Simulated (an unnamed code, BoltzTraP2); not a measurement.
# Strain and the band edges of KCaI3 (invented, perovskite type)

Wanted: volume and shear deformation potentials of KCaI3 (invented, perovskite type), with elastic constants from the same runs. The cell was relaxed beforehand at this level; its volume lies 15.3 % under that of the starting entry.

Method: DFT PBEsol, scalar-relativistic, plane waves, PAW, in the unnamed code.

## Step 1: Set-up

Symmetry: Pm-3m, No. 221, cubic system. The conventional cell has a = 6.054 Å, b = 6.054 Å, c = 6.054 Å, α = 90.00°, β = 90.00°, γ = 90.00°. Nearest to K lie 12 I at 4.28 Å. Nearest to Ca lie 6 I at 3.03 Å. I has 2 Ca at 3.03 Å and 4 K at 4.28 Å nearest. Farther neighbours and most contacts between anions are not listed.

## Step 2: Tighter thresholds

The runs that follow take small differences, which need a base closer to rest than an ordinary relaxation gives.

File input.yaml:

```yaml
crystal:
  lattice:
    - [6.0542562069, 0.0, 0.0]
    - [0.0, 6.0542562069, 0.0]
    - [0.0, 0.0, 6.0542562069]
  atoms:
    - { symbol: K, position: [0.0, 0.0, 0.0] }
    - { symbol: Ca, position: [0.5, 0.5, 0.5] }
    - { symbol: I, position: [0.5, 0.5, 0.0] }
    - { symbol: I, position: [0.5, 0.0, 0.5] }
    - { symbol: I, position: [0.0, 0.5, 0.5] }
kpoints:
  mp_grid: { grid: [4, 4, 4] }
hamiltonian:
  xc: pbesol
scf:
  occupations: { method: fixed }
output:
  forces: true
  stress: true
  eigenvalues: true
relax:
  adjacent_minimum: "off"
  f_tol: 0.001
  max_steps: 60
  cell: { stress_tol: 0.01 }
```

Command:

```sh
$ dft run input.yaml --threads 4 --pin off --max-ram 9216MiB --backend cpu --events-out ev --progress --plain --runs-dir out
```

Numbers of over 12 decimals in the logs are rounded to 6 here.

Log:

```text
Engine: dft, x86_64-unknown-linux-gnu
Pseudopotentials: kind: paw
Pseudopotential: K, paw, valence charge 9, recommended cutoff 420 eV (normal), K.paw
Pseudopotential: Ca, paw, valence charge 10, recommended cutoff 420 eV (normal), Ca.paw
Pseudopotential: I, paw, valence charge 17, recommended cutoff 420 eV (normal), I.paw
Functional definition: PBEsol
  exchange = pbesol_x
[...]
cell:  # Å, volume = 221.9128 Å³
    - [6.0542562069, 0.0, 0.0]
    - [0.0, 6.0542562069, 0.0]
    - [0.0, 0.0, 6.0542562069]
  atoms:
    - { symbol: K, position: [0.0, 0.0, 0.0] }
    - { symbol: Ca, position: [0.5, 0.5, 0.5] }
    - { symbol: I, position: [0.5, 0.5, 0.0] }
    - { symbol: I, position: [0.5, 0.0, 0.5] }
    - { symbol: I, position: [0.0, 0.5, 0.5] }
[key lines of the parts left out:]
SCF converged after 6 iterations
Free energy (F): -25614.033345 eV
Fermi energy:    3.194480 eV
P = ⅓ Tr σ = -0.0040 GPa (-0.040 kbar)
```

Wall time 1.4 s (4 threads of AMD EPYC 9R45, shared host); peak memory 0.68 GiB; 4.8 s of CPU time.

Little changed from the start: no atom moved by 0.005 Å and no cell edge by 0.1 %.

Numbers from this step:

```yaml
free_energy: -25614.0333 eV
pressure: -0.004034 GPa
energy_per_atom: -5122.8067 eV
volume_per_atom: 44.38 Å³
vbm_k: -0.5, -0.5, -0.5
cbm_k: 0, 0, 0
gap_on_the_ground_state_mesh: 3.209 eV
direct_gap_on_the_ground_state_mesh: 3.545 eV
```

## Step 3: Effective masses

Central differences along 13 directions give the curvature at each extremum. Two step lengths are used, which the caption names.

input.yaml, the sections that differ from step 2:

```yaml
scf:
  occupations: { method: gaussian, width: 0.01 }
  n_extra_bands: 11
output:
  eigenvalues: true
  eigenstates:
    kpoints:
      - [0.0, 0.0, 0.0]
      - [0.007708518, 0.0, 0.0]
      - [0.0, 0.007708518, 0.0]
      - [0.0, 0.0, 0.007708518]
      - [0.005450746, 0.005450746, 0.0]
      - [0.005450746, -0.005450746, 0.0]
      - [0.005450746, 0.0, 0.005450746]
      - [0.005450746, 0.0, -0.005450746]
      [... 204 more points cut here ...]
checkpoint:
  read: start.run
  write: ck
  compress: false
  write_wavefunctions: false
  write_every: 100000
# crystal, kpoints, hamiltonian: as in step 2
# relax: removed
```

Log:

```text
Warning: checkpoint.read: basis.xc_grid differs: saved 2, current 1 (points along each axis for each point of the dense box; where the key is left out runs that use forces, runs that use the stress, dielectric runs by a finite field, finite-displacement phonons, runs of phonons.displacement_patterns under a GGA or a meta-GGA, phonons by method: dfpt, dielectric runs by the response, runs on support functions, runs on [...]
[...]
--- Band table (eV; the first three rows and the last of 10) ---
  k-point 0: bands = [... 31 lower, 2.4996, 2.8583, 2.8583, 2.8583, 6.4037, 6.8188, 6.8188, 6.8188, ... 7 higher]
  k-point 1: bands = [... 31 lower, 2.3186, 2.4050, 2.7614, 2.7614, 6.8748, 6.9852, 7.3598, 7.3598, ... 7 higher]
  k-point 2: bands = [... 31 lower, 2.0565, 2.3168, 2.7223, 2.7223, 6.9359, 7.8916, 8.0158, 8.0158, ... 7 higher]
  k-point 9: bands = [... 31 lower, 1.7429, 3.1945, 3.1945, 3.1945, 7.0014, 8.4814, 8.4814, 8.4814, ... 7 higher]
[key lines of the parts left out:]
SCF converged after 3 iterations
Free energy (F): -25614.033334 eV
Fermi energy:    4.799116 eV
```

Wall time 6.5 s (4 threads); peak memory 1.3 GiB.

This step gave:

* gap: 3.209 eV
* least direct gap at the extrema: 3.545 eV

Principal masses from central differences at 0.008 and 0.03 1/Å; none where several bands meet, where no mass tensor could be fitted or where the gap at the point is too small for a parabola. Band extrema:

```
      band  point    k1    k2    k3  valleys in the zone  degeneracy  E - E_VBM (eV)  direct gap there (eV)  m1 (m_e)  m2 (m_e)  m3 (m_e)  DOS mass of one valley (m_e)  conductivity mass (m_e)  non-parabolicity (1/eV)
conduction      Γ     0     0     0                    1           1           3.209                  3.545     0.364     0.364     0.364                         0.364                    0.364                        -
conduction      R  -0.5  -0.5  -0.5                    1           1           3.807                  3.807     0.549     0.549     0.549                         0.549                    0.549                        -
   valence      R  -0.5  -0.5  -0.5                    1           3               0                  3.807         -         -         -                             -                        -                        -
   valence      Γ     0     0     0                    1           3         -0.3362                  3.545         -         -         -                             -                        -                        -
```

The refined gap is 3.209 eV, within a few meV of the value on the ground-state mesh. The valence top is threefold here, which spin–orbit coupling would split.

## Step 4: Strained cell: uniform, +0.5 %

Uniform scaling of the cell gives the volume potentials and the stiffness against it.

The cell differs from the one that the last finished run ended in (a 6.054 → 6.085 Å, b 6.054 → 6.085 Å, c 6.054 → 6.085 Å).

File input.yaml:

```yaml
crystal:
  lattice:
    - [6.0845274879, 0.0, 0.0]
    - [0.0, 6.0845274879, 0.0]
    - [0.0, 0.0, 6.0845274879]
  atoms:
    - { symbol: K, position: [0.0, 0.0, 0.0] }
    - { symbol: Ca, position: [0.5, 0.5, 0.5] }
    - { symbol: I, position: [0.5, 0.5, 0.0] }
    - { symbol: I, position: [0.5, 0.0, 0.5] }
    - { symbol: I, position: [0.0, 0.5, 0.5] }
kpoints:
  mp_grid: { grid: [4, 4, 4] }
hamiltonian:
  xc: pbesol
scf:
  occupations: { method: gaussian, width: 0.01 }
  n_extra_bands: 9
output:
  forces: true
  stress: true
  eigenvalues: true
  eigenstates: { kpoints: [[0.0, 0.0, 0.0], [0.5, 0.5, 0.5], [0.5, 0.5, 0.5]] }
  write_potential: true
  volumetric_format: npy
```

Log:

```text
[...]
Crystal: 5 atoms, lattice volume = 225.258 Å³
Basis set: ecut = 420 eV, 4385 PW (Γ), exchange–correlation on 90×90×90 points (8 copies of the dense FFT grid, shifted against one another)
Bands: 44, of which v1, the nominal top of the filled ones, is band 35 counted from 1 (34 counted from 0)
Symmetry: 48 space group operations
[...]
k-points: 10 of 64
[...]
k-point 0: bands = [... 31 lower, 2.3839, 2.7251, 2.7251, 2.7251, 6.2660, 6.7009, 6.7009, 6.7009, ... 5 higher]
  k-point 1: bands = [... 31 lower, 2.2084, 2.2932, 2.6321, 2.6321, 6.7550, 6.8417, 7.2253, 7.2253, ... 5 higher]
  k-point 2: bands = [... 31 lower, 1.9542, 2.2084, 2.5951, 2.5951, 6.8138, 7.7038, 7.8593, 7.8593, ... 5 higher]
  k-point 9: bands = [... 31 lower, 1.6329, 3.0596, 3.0596, 3.0596, 6.8821, 8.3351, 8.3351, 8.3351, ... 5 higher]
[key lines of the parts left out:]
SCF converged after 7 iterations
Free energy (F): -25614.030668 eV
Fermi energy:    4.662810 eV
P = ⅓ Tr σ = -0.2500 GPa (-2.500 kbar)
```

Elapsed: 0.94 s, on 4 threads; peak memory 0.67 GiB; 3.2 s of CPU time.

From the run's Fermi level; bands 1 to 35 are filled. Levels at the listed points:

```
 k1   k2   k3  band 33 (eV)  band 34 (eV)  band 35 (eV)  band 36 (eV)  band 37 (eV)  band 38 (eV)
  0    0    0        -1.938        -1.938        -1.938         1.603         2.038         2.038
0.5  0.5  0.5        -1.603        -1.603        -1.603         2.219         3.672         3.672
0.5  0.5  0.5        -1.603        -1.603        -1.603         2.219         3.672         3.672
```

The pressure is -0.25 GPa.

The run ends at a pressure of -0.25 GPa.

## Step 5: Strained cell: uniform, -0.5 %

The opposite sign, so that central differences cancel the even orders.

The cell differs from the one that the last finished run ended in (a 6.085 → 6.024 Å, b 6.085 → 6.024 Å, c 6.085 → 6.024 Å).

input.yaml: that of step 4 with these lines changed.

```diff
@@ -2,5 +2,5 @@
   lattice:
-    - [6.0845274879, 0.0, 0.0]
-    - [0.0, 6.0845274879, 0.0]
-    - [0.0, 0.0, 6.0845274879]
+    - [6.0239849259, 0.0, 0.0]
+    - [0.0, 6.0239849259, 0.0]
+    - [0.0, 0.0, 6.0239849259]
   atoms:
```

Log:

```text
[...]
Crystal: 5 atoms, lattice volume = 218.601 Å³
Basis set: ecut = 420 eV, 4337 PW (Γ), exchange–correlation on 90×90×90 points (8 copies of the dense FFT grid, shifted against one another)
Bands: 44, of which v1, the nominal top of the filled ones, is band 35 counted from 1 (34 counted from 0)
Symmetry: 48 space group operations
[...]
k-points: 10 of 64
[...]
k-point 0: bands = [... 31 lower, 2.6179, 2.9948, 2.9948, 2.9948, 6.5432, 6.9384, 6.9384, 6.9384, ... 5 higher]
  k-point 1: bands = [... 31 lower, 2.4312, 2.5192, 2.8938, 2.8938, 6.9964, 7.1308, 7.4965, 7.4965, ... 5 higher]
  k-point 2: bands = [... 31 lower, 2.1609, 2.4273, 2.8526, 2.8526, 7.0598, 8.0830, 8.1750, 8.1750, ... 5 higher]
  k-point 9: bands = [... 31 lower, 1.8555, 3.3326, 3.3326, 3.3326, 7.1228, 8.6304, 8.6304, 8.6304, ... 5 higher]
[key lines of the parts left out:]
SCF converged after 8 iterations
Free energy (F): -25614.030713 eV
Fermi energy:    4.937905 eV
P = ⅓ Tr σ = 0.2608 GPa (2.608 kbar)
```

It took 0.99 s on 4 threads; peak memory 0.66 GiB; 3.4 s of CPU time.

From the run's Fermi level; bands 1 to 35 are filled. Levels at the listed points:

| k1 | k2 | k3 | band 33 (eV) | band 34 (eV) | band 35 (eV) | band 36 (eV) | band 37 (eV) | band 38 (eV) |
| --- | --- | --- | --- | --- | --- | --- | --- | --- |
| 0 | 0 | 0 | -1.943 | -1.943 | -1.943 | 1.605 | 2.001 | 2.001 |
| 0.5 | 0.5 | 0.5 | -1.605 | -1.605 | -1.605 | 2.185 | 3.692 | 3.692 |
| 0.5 | 0.5 | 0.5 | -1.605 | -1.605 | -1.605 | 2.185 | 3.692 | 3.692 |

The pressure is 0.26 GPa.

The run ends at a pressure of 0.26 GPa.

## Step 6: Strained cell: along z, +0.5 %

A stretch along z lowers the symmetry: it can split degenerate edges and shift valleys on the z axis against those on x and y.

The cell differs from the one that the last finished run ended in (a 6.024 → 6.054 Å, b 6.024 → 6.054 Å, c 6.024 → 6.085 Å).

input.yaml: that of step 5 with these lines changed.

```diff
@@ -2,5 +2,5 @@
   lattice:
-    - [6.0239849259, 0.0, 0.0]
-    - [0.0, 6.0239849259, 0.0]
-    - [0.0, 0.0, 6.0239849259]
+    - [6.0542562069, 0.0, 0.0]
+    - [0.0, 6.0542562069, 0.0]
+    - [0.0, 0.0, 6.0845274879]
   atoms:
```

Log:

```text
[...]
Crystal: 5 atoms, lattice volume = 223.022 Å³
Basis set: ecut = 420 eV, 4385 PW (Γ), exchange–correlation on 90×90×90 points (8 copies of the dense FFT grid, shifted against one another)
Bands: 44, of which v1, the nominal top of the filled ones, is band 35 counted from 1 (34 counted from 0)
Symmetry: 16 space group operations
[...]
k-points: 18 of 64
[...]
k-point 0: bands = [... 31 lower, 2.4621, 2.8136, 2.8136, 2.8137, 6.3575, 6.7772, 6.7805, 6.7805, ... 5 higher]
  k-point 1: bands = [... 31 lower, 2.2851, 2.3671, 2.7215, 2.7215, 6.8311, 6.9355, 7.3081, 7.3081, ... 5 higher]
  k-point 2: bands = [... 31 lower, 2.0320, 2.2821, 2.6839, 2.6839, 6.8896, 7.8453, 7.9463, 7.9463, ... 5 higher]
  k-point 17: bands = [... 31 lower, 1.7123, 3.1454, 3.1454, 3.1567, 6.9615, 8.4262, 8.4353, 8.4353, ... 5 higher]
[key lines of the parts left out:]
SCF converged after 7 iterations
Free energy (F): -25614.032671 eV
Fermi energy:    4.757098 eV
P = ⅓ Tr σ = -0.0870 GPa (-0.870 kbar)
```

Run time: 1.4 s. Hardware: 4 threads; peak memory 0.7 GiB.

From the run's Fermi level; bands 1 to 35 are filled. Levels at the listed points:

| k1 | k2 | k3 | band 33 (eV) | band 34 (eV) | band 35 (eV) | band 36 (eV) | band 37 (eV) | band 38 (eV) |
| --- | --- | --- | --- | --- | --- | --- | --- | --- |
| 0 | 0 | 0 | -1.944 | -1.944 | -1.943 | 1.6 | 2.02 | 2.023 |
| 0.5 | 0.5 | 0.5 | -1.612 | -1.612 | -1.6 | 2.204 | 3.669 | 3.678 |
| 0.5 | 0.5 | 0.5 | -1.612 | -1.612 | -1.6 | 2.204 | 3.669 | 3.678 |

At this level the gap is 3.20 eV on the k-mesh of the self-consistent run, which can miss the band edges.

## Step 7: Strained cell: along z, -0.5 %

The opposite sign, so that central differences cancel the even orders.

The cell differs from the one that the last finished run ended in (c 6.085 → 6.024 Å).

input.yaml: that of step 6 with these lines changed.

```diff
@@ -4,3 +4,3 @@
     - [0.0, 6.0542562069, 0.0]
-    - [0.0, 0.0, 6.0845274879]
+    - [0.0, 0.0, 6.0239849259]
   atoms:
```

Log:

```text
[...]
Crystal: 5 atoms, lattice volume = 220.803 Å³
Basis set: ecut = 420 eV, 4361 PW (Γ), exchange–correlation on 90×90×90 points (8 copies of the dense FFT grid, shifted against one another)
Bands: 44, of which v1, the nominal top of the filled ones, is band 35 counted from 1 (34 counted from 0)
Symmetry: 16 space group operations
[...]
k-points: 18 of 64
[...]
k-point 0: bands = [... 31 lower, 2.5416, 2.9034, 2.9035, 2.9035, 6.4499, 6.8576, 6.8576, 6.8608, ... 5 higher]
  k-point 1: bands = [... 31 lower, 2.3525, 2.4432, 2.8017, 2.8017, 6.9190, 7.0350, 7.4124, 7.4124, ... 5 higher]
  k-point 2: bands = [... 31 lower, 2.0810, 2.3515, 2.7611, 2.7611, 6.9828, 7.9383, 8.0866, 8.0866, ... 5 higher]
  k-point 17: bands = [... 31 lower, 1.7865, 3.2326, 3.2439, 3.2439, 7.0417, 8.5279, 8.5279, 8.5365, ... 5 higher]
[key lines of the parts left out:]
SCF converged after 7 iterations
Free energy (F): -25614.032686 eV
Fermi energy:    4.846901 eV
P = ⅓ Tr σ = 0.0832 GPa (0.832 kbar)
```

It took 1.3 s on 4 threads; peak memory 0.7 GiB.

From the run's Fermi level; bands 1 to 35 are filled. Levels at the listed points:

```
 k1   k2   k3  band 33 (eV)  band 34 (eV)  band 35 (eV)  band 36 (eV)  band 37 (eV)  band 38 (eV)
  0    0    0        -1.944        -1.943        -1.943         1.603         2.011         2.011
0.5  0.5  0.5        -1.614        -1.603        -1.603         2.195         3.681         3.681
0.5  0.5  0.5        -1.614        -1.603        -1.603         2.195         3.681         3.681
```

The run ends at a pressure of 0.08 GPa.

[end of part 1 of 2]

[Launcher and loader lines and one remark on files are left out of these logs.]

[Logs are printed without paths, hosts, clocks, repeated set-up lines and the standing remarks that a program may print on its own settings, such as how far it seeks lower states.]

[Hosts, paths, dates, database ids (printed as entryN), source tags and the programs' standing remarks are cut or masked in the printed files.]
